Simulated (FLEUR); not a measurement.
## 3 ML Fe on W(110), 3 substrate layers: anisotropy by force theorems

Wanted: anisotropy for 3 ML Fe on W(110), 3 substrate layers, with the cost of each step.

Calculated with FLEUR MaX-R8.1; PBE; all-electron FLAPW film, Dirac cores, scalar-relativistic bands.

**1. The starting structure**

The cell holds 6 atoms: 3 W and 3 Fe. Its edges and angles: a = 2.741 Å, b = 2.741 Å, c = 24.371 Å, α = 90.0°, β = 90.0°, γ = 109.5°. Pseudomorphic film, hard-sphere layer spacings, unrelaxed. Vacuum lies along c.

As a file:

```xyz
6
Lattice="1.5823 -2.2378 0.0000 1.5823 2.2378 0.0000 0.0000 0.0000 24.3710" Properties=species:S:1:pos:R:3
W     0.0000    0.0000    7.0000
W     1.5823    0.0000    9.2378
W     0.0000    0.0000   11.4756
Fe    1.5823    0.0000   13.5517
Fe    0.0000    0.0000   15.4613
Fe    1.5823    0.0000   17.3710
```

**2. The magnetic state**

The force theorems are single passes in this state's potential, so it has to be converged first.

No symmetry is used, so that later steps may turn the spins freely; k and −k are joined. FLEUR takes the sheet as a true film: the images along c are dropped, heights are typed in bohr, and the vacuum on both sides is semi-infinite. inpgen writes inp.xml from crystal.txt; cutoffs, mixing, functional, smearing and local orbitals are then set in the file. The k list scf (kpts.xml, not shown) is a Γ-centred 10×10×1 mesh; where the ranks do not divide the number of points, some are split in two of half the weight.

Contents of inp.xml:

```
<?xml version="1.0" encoding="UTF-8" standalone="no"?>
<fleurInput fleurInputVersion="0.39">
   <comment>
      FeW
   </comment>
   <calculationSetup>
      <cutoffs Kmax="3.68" Gmax="11.0" GmaxXC="11.0" numbands="0"/>
      <scfLoop itmax="150" minDistance="0.00002" maxIterBroyd="15" imix="Anderson" alpha="0.03" precondParam="0.0" spinf="2.0" sdNocoIR="T"/>
      <coreElectrons ctail="F" frcor="F" kcrel="0" coretail_lmax="0"/>
      <xcFunctional name="pbe" relativisticCorrections="F"/>
      <magnetism jspins="2" l_noco="F" l_ss="F">
         <qss>0.0 0.0 0.0</qss>
         <mtNocoParams l_mperp="F" l_mtNocoPot="F" l_relaxSQA="F" mag_mixing_scheme="0" mix_RelaxWeightOffD="1.0" l_constrained="F" mix_constr="1.0"/>
         <sourceFreeMag l_sourceFree="F" l_scaleMag="F" mag_scale="1.0"/>
      </magnetism>
      <soc l_soc="F" theta="0.0" phi="0.0" spav="F"/>
      <expertModes spex="0" secvar="F"/>
      <geometryOptimization l_f="F" forcealpha="1.0" forcemix="BFGS" epsdisp="0.00001" epsforce="0.00001"/>
      <ldaU l_linMix="F" mixParam="0.05" spinf="1.0"/>
   </calculationSetup>
   <cell>
      <bzIntegration valenceElectrons="90.0" mode="hist" fermiSmearingEnergy="0.00183747">
         <kPointListSelection listName="scf"/>
         <xi:include xmlns:xi="http://www.w3.org/2001/XInclude" href="kpts.xml"> </xi:include>
      </bzIntegration>
      <xi:include xmlns:xi="http://www.w3.org/2001/XInclude" href="sym.xml"> </xi:include>
      <filmLattice scale="1.0" dVac="25.32" dTilda="27.82">
         <bravaisMatrixFilm>
            <row-1>    2.9901986846301867    -4.2287799887506399</row-1>
            <row-2>    2.9901986846301867     4.2287799887506399</row-2>
         </bravaisMatrixFilm>
         <vacuumEnergyParameters vacuum="1" spinUp="-.25" spinDown="-.25"/>
         <vacuumEnergyParameters vacuum="2" spinUp="-.25" spinDown="-.25"/>
      </filmLattice>
   </cell>
   <atomSpecies>
      <species name="Tungsten (W)" element="W" atomicNumber="74">
         <mtSphere radius="2.46" gridPoints="813" logIncrement="0.016"/>
         <atomicCutoffs lmax="10" lnonsphr="8"/>
         <electronConfig flipSpins="F">
            <coreConfig>(1s1/2) (2s1/2) (2p1/2) (2p3/2) (3s1/2) (3p1/2) (3p3/2) (4s1/2) (3d3/2) (3d5/2) (4p1/2) (4p3/2) (4d3/2) (4d5/2) (4f5/2) (4f7/2)</coreConfig>
            <valenceConfig>(5s1/2) (5p1/2) (5p3/2) (6s1/2) (5d3/2) (5d5/2)</valenceConfig>
            <stateOccupation state="(5d3/2)" spinUp="0.800000" spinDown="0.800000"/>
            <stateOccupation state="(5d5/2)" spinUp="1.200000" spinDown="1.200000"/>
         </electronConfig>
         <energyParameters s="6" p="6" d="5" f="5"/>
         <lo type="SCLO" l="0" n="5" eDeriv="0"/>
         <lo type="SCLO" l="1" n="5" eDeriv="0"/>
      </species>
      <species name="Iron (Fe) 2.800" element="Fe" atomicNumber="26">
         <mtSphere radius="2.23" gridPoints="737" logIncrement="0.016"/>
         <atomicCutoffs lmax="8" lnonsphr="6"/>
         <electronConfig flipSpins="F">
            <coreConfig>(1s1/2) (2s1/2) (2p1/2) (2p3/2)</coreConfig>
            <valenceConfig>(3s1/2) (3p1/2) (3p3/2) (4s1/2) (3d3/2) (3d5/2)</valenceConfig>
            <stateOccupation state="(3d3/2)" spinUp="1.4" spinDown="1.0"/>
            <stateOccupation state="(3d5/2)" spinUp="3.0" spinDown="0.6"/>
         </electronConfig>
         <energyParameters s="4" p="4" d="3" f="4"/>
         <lo type="SCLO" l="0" n="3" eDeriv="0"/>
         <lo type="SCLO" l="1" n="3" eDeriv="0"/>
      </species>
   </atomSpecies>
   <atomGroups>
      <atomGroup species="Tungsten (W)">
         <filmPos label="                   1">.0000000000 .0000000000 -9.7991372975</filmPos>
         <force calculate="T" relaxXYZ="TTT"/>
         <nocoParams  alpha="0.0" beta="0.0"/>
      </atomGroup>
      <atomGroup species="Tungsten (W)">
         <filmPos label="                   2">1.000/2.000 1.000/2.000 -5.5702822075</filmPos>
         <force calculate="T" relaxXYZ="TTT"/>
         <nocoParams  alpha="0.0" beta="0.0"/>
      </atomGroup>
      <atomGroup species="Tungsten (W)">
         <filmPos label="                   3">.0000000000 .0000000000 -1.3414731719</filmPos>
         <force calculate="T" relaxXYZ="TTT"/>
         <nocoParams  alpha="0.0" beta="0.0"/>
      </atomGroup>
      <atomGroup species="Iron (Fe) 2.800">
         <filmPos label="                   4">1.000/2.000 1.000/2.000 2.5818568899</filmPos>
         <force calculate="T" relaxXYZ="TTT"/>
         <nocoParams  alpha="0.0" beta="0.0"/>
      </atomGroup>
      <atomGroup species="Iron (Fe) 2.800">
         <filmPos label="                   5">.0000000000 .0000000000 6.1904970937</filmPos>
         <force calculate="T" relaxXYZ="TTT"/>
         <nocoParams  alpha="0.0" beta="0.0"/>
      </atomGroup>
      <atomGroup species="Iron (Fe) 2.800">
         <filmPos label="                   6">1.000/2.000 1.000/2.000 9.7991372975</filmPos>
         <force calculate="T" relaxXYZ="TTT"/>
         <nocoParams  alpha="0.0" beta="0.0"/>
      </atomGroup>
   </atomGroups>
   <output dos="F" band="F" slice="F">
      <bandDOS minEnergy="-.5*Htr" maxEnergy="0.5*Htr" sigma="0.015" storeEVData="T"/>
      <plotting iplot="0" polar="F">
         <plot TwoD="T" vec1="  1.0  0.0  0.0" vec2="  0.0  1.0  0.0" vec3="  0.0  0.0  1.0" zero="  0.0  0.0 -0.5" file="plot"/>
      </plotting>
      <moessbauerParams electricFieldGradient="F" isomerShift="F" coreHyperfine="F" valenceHyperfine="F"/>
   </output>
</fleurInput>
```

Contents of crystal.txt:

```
FeW
&input film=T cartesian=F /
1.58234500000  -2.23777400000  0.00000000000
1.58234500000  2.23777400000  0.00000000000
0.00000000000  0.00000000000  1.00000000000
1.8897261246
1.0 1.0 1.0

6
74 0.00000000000  0.00000000000  -9.79913729751
74 0.50000000000  0.50000000000  -5.57028220749
74 0.00000000000  0.00000000000  -1.34147317189
26 0.50000000000  0.50000000000  2.58185688990 : 2.800
26 0.00000000000  0.00000000000  6.19049709371 : 2.800
26 0.50000000000  0.50000000000  9.79913729751 : 2.800

&kpt div1=10 div2=10 div3=1 gamma=T /
```

Command:

```
OMP_NUM_THREADS=1 inpgen -f crystal.txt -nosym -noco > inpgen.log  # inp.xml is then edited as shown
OMP_NUM_THREADS=1 mpirun -n 4 fleur_MPI > fleur.log
```

The program printed:

```text
Welcome to FLEUR        (www.flapw.de)
      MaX-Release 8.1          (www.max-centre.eu)

 ========== k-point set info ==========
 Selected k-point list: scf
 k-point list type: mesh
 0 x 0 x 0
 Number of k points: 52

 ------------Calculation Setup---------------------------
 Number of MPI-tasks      :            4
 Number of PE/node        :            4
 Number of OMP-threads    :            1
 k-points in parallel     :            4
 pe's per k-point         :            1
 No of k-point loops      :           13
 Eigenvalue solver        :       lapack
 Number of basis functions:          653
 Approximate size of matrices (H+S) per k-point:         0.013 GB
 --------------------------------------------------------
 Iteration:     1   Distance:      42.43588508 me/bohr^3
 Iteration:     2   Distance:      78.58429789 me/bohr^3
 Iteration:     3   Distance:      43.47693247 me/bohr^3
 Iteration:     4   Distance:      38.27113111 me/bohr^3
 Iteration:     5   Distance:      34.29097291 me/bohr^3
 Iteration:     6   Distance:      14.22936909 me/bohr^3
 Iteration:     7   Distance:      11.06488283 me/bohr^3
 Iteration:     8   Distance:      18.47032846 me/bohr^3
 Iteration:     9   Distance:      17.19497722 me/bohr^3
 Iteration:    10   Distance:      13.65835511 me/bohr^3
[... 55 iterations left out ...]
 Iteration:    66   Distance:       0.00021827 me/bohr^3
 Iteration:    67   Distance:       0.00015390 me/bohr^3
 Iteration:    68   Distance:       0.00016867 me/bohr^3
 Iteration:    69   Distance:       0.00004080 me/bohr^3
 Iteration:    70   Distance:       0.00006873 me/bohr^3
 Iteration:    71   Distance:       0.00002811 me/bohr^3
 Iteration:    72   Distance:       0.00007758 me/bohr^3
 Iteration:    73   Distance:       0.00003543 me/bohr^3
 Iteration:    74   Distance:       0.00004996 me/bohr^3
 Iteration:    75   Distance:       0.00001425 me/bohr^3

 ********************************************************************
 Run finished successfully
 Stop message:
   all done
 ********************************************************************

--- out.xml (last complete iteration) ---
<iteration numberForCurrentRun="   75" overallNumber="   75">
         [... left out ...]
         <bandgap value="0.0014574158" units="eV"/>
         <sumValenceSingleParticleEnergies value="-113.7651533929" units="Htr"/>
         <FermiEnergy value="-0.1563751523" units="Htr"/>
         <valenceDensity>
            <mtCharges spin="1">
               <mtCharge atomType="1" total="5.9093025" s="1.1973379" p="3.0964517" d="1.5935155" f="0.0180771"/>
               <mtCharge atomType="2" total="5.9706422" s="1.1948447" p="3.1345491" d="1.6107301" f="0.0252594"/>
               <mtCharge atomType="3" total="5.8909944" s="1.1934795" p="3.1184841" d="1.5495423" f="0.0239926"/>
               <mtCharge atomType="4" total="8.4975993" s="1.1656381" p="3.1339969" d="4.1884393" f="0.0076125"/>
               <mtCharge atomType="5" total="8.6288942" s="1.1583734" p="3.1115871" d="4.3495816" f="0.0072462"/>
               <mtCharge atomType="6" total="8.6846625" s="1.1598101" p="3.0820689" d="4.4369093" f="0.0045542"/>
            </mtCharges>
            <mtCharges spin="2">
               <mtCharge atomType="1" total="5.8798025" s="1.1964466" p="3.0886677" d="1.5732164" f="0.0176071"/>
               <mtCharge atomType="2" total="5.9698695" s="1.1953795" p="3.1346378" d="1.6092737" f="0.0252693"/>
               <mtCharge atomType="3" total="6.0001390" s="1.1980560" p="3.1327511" d="1.6410515" f="0.0234756"/>
               <mtCharge atomType="4" total="6.1004661" s="1.1593374" p="3.1510268" d="1.7821634" f="0.0065135"/>
               <mtCharge atomType="5" total="5.9201589" s="1.1602401" p="3.1422544" d="1.6112095" f="0.0052736"/>
               <mtCharge atomType="6" total="5.7633259" s="1.1531426" p="3.0867213" d="1.5194817" f="0.0032886"/>
            </mtCharges>
            <spinDependentCharge spin="1" total="48.9347091" interstitial="5.2081171" mtSpheres="43.5820951" vacuum1="0.0545742" vacuum2="0.0899227"/>
            <spinDependentCharge spin="2" total="41.0652911" interstitial="5.3066383" mtSpheres="35.6337620" vacuum1="0.0383603" vacuum2="0.0865305"/>
            <totalCharge value="90.0000001974"/>
         </valenceDensity>
         [... left out ...]
         <allElectronCharges>
            <spinDependentCharge spin="1" total="153.9347091" interstitial="5.2203405" mtSpheres="148.5698717" vacuum1="0.0545742" vacuum2="0.0899227"/>
            <spinDependentCharge spin="2" total="146.0652911" interstitial="5.3188923" mtSpheres="140.6215080" vacuum1="0.0383603" vacuum2="0.0865305"/>
            <totalCharge value="300.0000002345"/>
         </allElectronCharges>
         <magneticMomentsInMTSpheres units="muBohr">
            <globalMagMoment atomType="1" vec="0.00000   0.00000   0.02949"/>
            <localMagMoment atomType="1" vec="0.00000   0.00000   0.02949"/>
            <globalMagMoment atomType="2" vec="0.00000   0.00000   0.00077"/>
            <localMagMoment atomType="2" vec="0.00000   0.00000   0.00077"/>
            <globalMagMoment atomType="3" vec="0.00000   0.00000  -0.10910"/>
            <localMagMoment atomType="3" vec="0.00000   0.00000  -0.10910"/>
            <globalMagMoment atomType="4" vec="0.00000   0.00000   2.39713"/>
            <localMagMoment atomType="4" vec="0.00000   0.00000   2.39713"/>
            <globalMagMoment atomType="5" vec="0.00000   0.00000   2.70874"/>
            <localMagMoment atomType="5" vec="0.00000   0.00000   2.70874"/>
            <globalMagMoment atomType="6" vec="0.00000   0.00000   2.92134"/>
            <localMagMoment atomType="6" vec="0.00000   0.00000   2.92134"/>
         </magneticMomentsInMTSpheres>
         <moessbauerParams unitsHFF="kG" unitsIS="e/bohr^3" unitsEFG="Htr/bohr^2">
         </moessbauerParams>
         <totalEnergy value="   -52316.7255932791" units="Htr">
            <sumOfEigenvalues value="   -32062.0043182967">
               <coreElectrons value="-31948.2391649038"/>
               <valenceElectrons value="-113.7651533929"/>
            </sumOfEigenvalues>
            <densityCoulombPotentialIntegral value="-89086.8195314249"/>
            <densityEffectivePotentialIntegral value="-90581.6978634589"/>
            <chargeDenXCDenIntegral value="-1143.8863492088"/>
            <FockExchangeEnergyValence value="0.0000000000"/>
            <FockExchangeEnergyCore value="0.0000000000"/>
            <atomTypeDependentContributions atomType="1">
               <electronNucleiInteractionDifferentMTs value="20168.7430072397"/>
               <MadelungTerm value="-23.7776273933"/>
            </atomTypeDependentContributions>
            <atomTypeDependentContributions atomType="2">
               <electronNucleiInteractionDifferentMTs value="20171.5465751460"/>
               <MadelungTerm value="-20.8956307343"/>
            </atomTypeDependentContributions>
            <atomTypeDependentContributions atomType="3">
               <electronNucleiInteractionDifferentMTs value="20170.5982736112"/>
               <MadelungTerm value="-21.9435239173"/>
            </atomTypeDependentContributions>
            <atomTypeDependentContributions atomType="4">
               <electronNucleiInteractionDifferentMTs value="1518.1734913301"/>
               <MadelungTerm value="-5.6801511580"/>
            </atomTypeDependentContributions>
            <atomTypeDependentContributions atomType="5">
               <electronNucleiInteractionDifferentMTs value="1517.9101692697"/>
               <MadelungTerm value="-6.0063681676"/>
            </atomTypeDependentContributions>
            <atomTypeDependentContributions atomType="6">
               <electronNucleiInteractionDifferentMTs value="1517.3584103137"/>
               <MadelungTerm value="-6.4897952391"/>
            </atomTypeDependentContributions>
            <tkbTimesEntropy value="0.0016629980"/>
            <freeEnergy value="-52316.7272562770"/>
            <extrapolationTo0K value="-52316.7264247780"/>
         </totalEnergy>
         <densityConvergence units="me/bohr^3">
            <chargeDensity spin="1" distance="0.0000072277"/>
            <chargeDensity spin="2" distance="0.0000115979"/>
            <overallChargeDensity distance="0.0000130581"/>
            <spinDensity distance="0.0000142475"/>
         </densityConvergence>
      </iteration>
```

The job ended after 18 min (4 MPI ranks of Arm Neoverse V2, shared host; peak memory 1.6 GiB; 71 min of CPU time).

Spin moment in the muffin-tin sphere by atom:

| atom | spin moment in the muffin-tin sphere (μB) |
| --- | --- |
| W1 | 0.03 |
| W2 | 0.00 |
| W3 | -0.11 |
| Fe4 | 2.40 |
| Fe5 | 2.71 |
| Fe6 | 2.92 |

Numbers from this step:

```yaml
free_energy: -1423610.6725 eV
program_s_band_gap_on_this_mesh_in_a_metal_only_a_level_spacing: 0.001457 eV
magnetization: 7.869 μB
final_state: ferromagnetic, with opposed induced moments
```

After 75 cycles the largest moment stands at 2.92 μB.

**3. Energy against the direction of the moments, rung 1**

Anisotropy is a small difference, so it is taken from sums over occupied states at a frozen potential, where most errors cancel.

One pass with spin–orbit coupling for each direction, from the saved density. The k list mae (kpts.xml, not shown) is a Γ-centred 16×16×1 mesh.

inp.xml, as its differences from that of step 2:

```diff
@@ -6,4 +6,4 @@
    <calculationSetup>
-      <cutoffs Kmax="3.68" Gmax="11.0" GmaxXC="11.0" numbands="0"/>
-      <scfLoop itmax="150" minDistance="0.00002" maxIterBroyd="15" imix="Anderson" alpha="0.03" precondParam="0.0" spinf="2.0" sdNocoIR="T"/>
+      <cutoffs Kmax="3.68" Gmax="11.0" GmaxXC="11.0" numbands="186"/>
+      <scfLoop itmax="1" minDistance="0.00002" maxIterBroyd="15" imix="Anderson" alpha="0.03" precondParam="0.0" spinf="2.0" sdNocoIR="T"/>
       <coreElectrons ctail="F" frcor="F" kcrel="0" coretail_lmax="0"/>
@@ -15,3 +15,3 @@
       </magnetism>
-      <soc l_soc="F" theta="0.0" phi="0.0" spav="F"/>
+      <soc l_soc="T" theta="0.0" phi="0.0" spav="F"/>
       <expertModes spex="0" secvar="F"/>
@@ -22,3 +22,3 @@
       <bzIntegration valenceElectrons="90.0" mode="hist" fermiSmearingEnergy="0.00183747">
-         <kPointListSelection listName="scf"/>
+         <kPointListSelection listName="mae"/>
          <xi:include xmlns:xi="http://www.w3.org/2001/XInclude" href="kpts.xml"> </xi:include>
@@ -102,2 +102,5 @@
    </output>
+   <forceTheorem>
+      <MAE theta="0.0 1.5707963 1.5707963" phi="0.0 0.0 1.5707963"/>
+   </forceTheorem>
 </fleurInput>
```

Command:

```
OMP_NUM_THREADS=1 mpirun -n 4 fleur_MPI -warn_only > fleur.log
```

The program printed:

```text
[banner, memory and clock lines left out]
Welcome to FLEUR        (www.flapw.de)
      MaX-Release 8.1          (www.max-centre.eu)

 ========== k-point set info ==========
 Selected k-point list: mae
 k-point list type: mesh
 0 x 0 x 0
 Number of k points: 256

 [... set-up left out ...]
 ********************************************************************
 Run finished successfully
 Stop message:
   Forcetheorem MAE
 ********************************************************************

--- out.xml (force theorem) ---
<Forcetheorem_MAE Angles="3" units="Htr">
            <Angle theta="0.0000000" phi="0.0000000" ev-sum="-113.854064504"/>
            <Angle theta="1.5707963" phi="0.0000000" ev-sum="-113.854100738"/>
            <Angle theta="1.5707963" phi="1.5707963" ev-sum="-113.854132831"/>
         </Forcetheorem_MAE>
```

Wall time 5 min (4 MPI ranks); peak memory 2.6 GiB.

Anisotropy energies, by row:

| axis | x | y | z | band energy less the first axis' (meV a cell) |
| --- | --- | --- | --- | --- |
| z | 0 | 0 | 1 | 0 |
| x | 1 | 0 | 0 | -0.986 |
| y | 0 | 1 | 0 | -1.859 |

Shape anisotropy is not in these numbers.

**4. Anisotropy by the force theorem, rung 2**

A second rung shows how far the first can be trusted.

The k list mae (kpts.xml, not shown) is a Γ-centred 25×25×1 mesh.

inp.xml is that of step 3.

The program printed:

```text
[banner, memory and clock lines left out]
Welcome to FLEUR        (www.flapw.de)
      MaX-Release 8.1          (www.max-centre.eu)

 ========== k-point set info ==========
 Selected k-point list: mae
 k-point list type: mesh
 0 x 0 x 0
 Number of k points: 628

 [... set-up left out ...]
 ********************************************************************
 Run finished successfully
 Stop message:
   Forcetheorem MAE
 ********************************************************************

--- out.xml (force theorem) ---
<Forcetheorem_MAE Angles="3" units="Htr">
            <Angle theta="0.0000000" phi="0.0000000" ev-sum="-113.854216264"/>
            <Angle theta="1.5707963" phi="0.0000000" ev-sum="-113.854230610"/>
            <Angle theta="1.5707963" phi="1.5707963" ev-sum="-113.854251545"/>
         </Forcetheorem_MAE>
```

Elapsed: 12 min, on 4 MPI ranks; peak memory 5.4 GiB.

Anisotropy energies, by row:

| axis | x | y | z | band energy less the first axis' (meV a cell) |
| --- | --- | --- | --- | --- |
| z | 0 | 0 | 1 | 0 |
| x | 1 | 0 | 0 | -0.3904 |
| y | 0 | 1 | 0 | -0.96 |

(Part 1 of 2 ends here.)

[Logs and program files are shortened in this print: banners, set-up blocks, solver, clock and traceback lines can be left out without a mark of their own.]

[Logs are printed without paths, hosts, clocks, repeated set-up lines and the standing remarks that a program may print on its own settings, such as how far it seeks lower states.]

[Hosts, paths, dates, database ids (printed as entryN), source tags and the programs' standing remarks are cut or masked in the printed files.]

[Where a cell is said to come from a database of computed structures, the database is the Materials Project.]
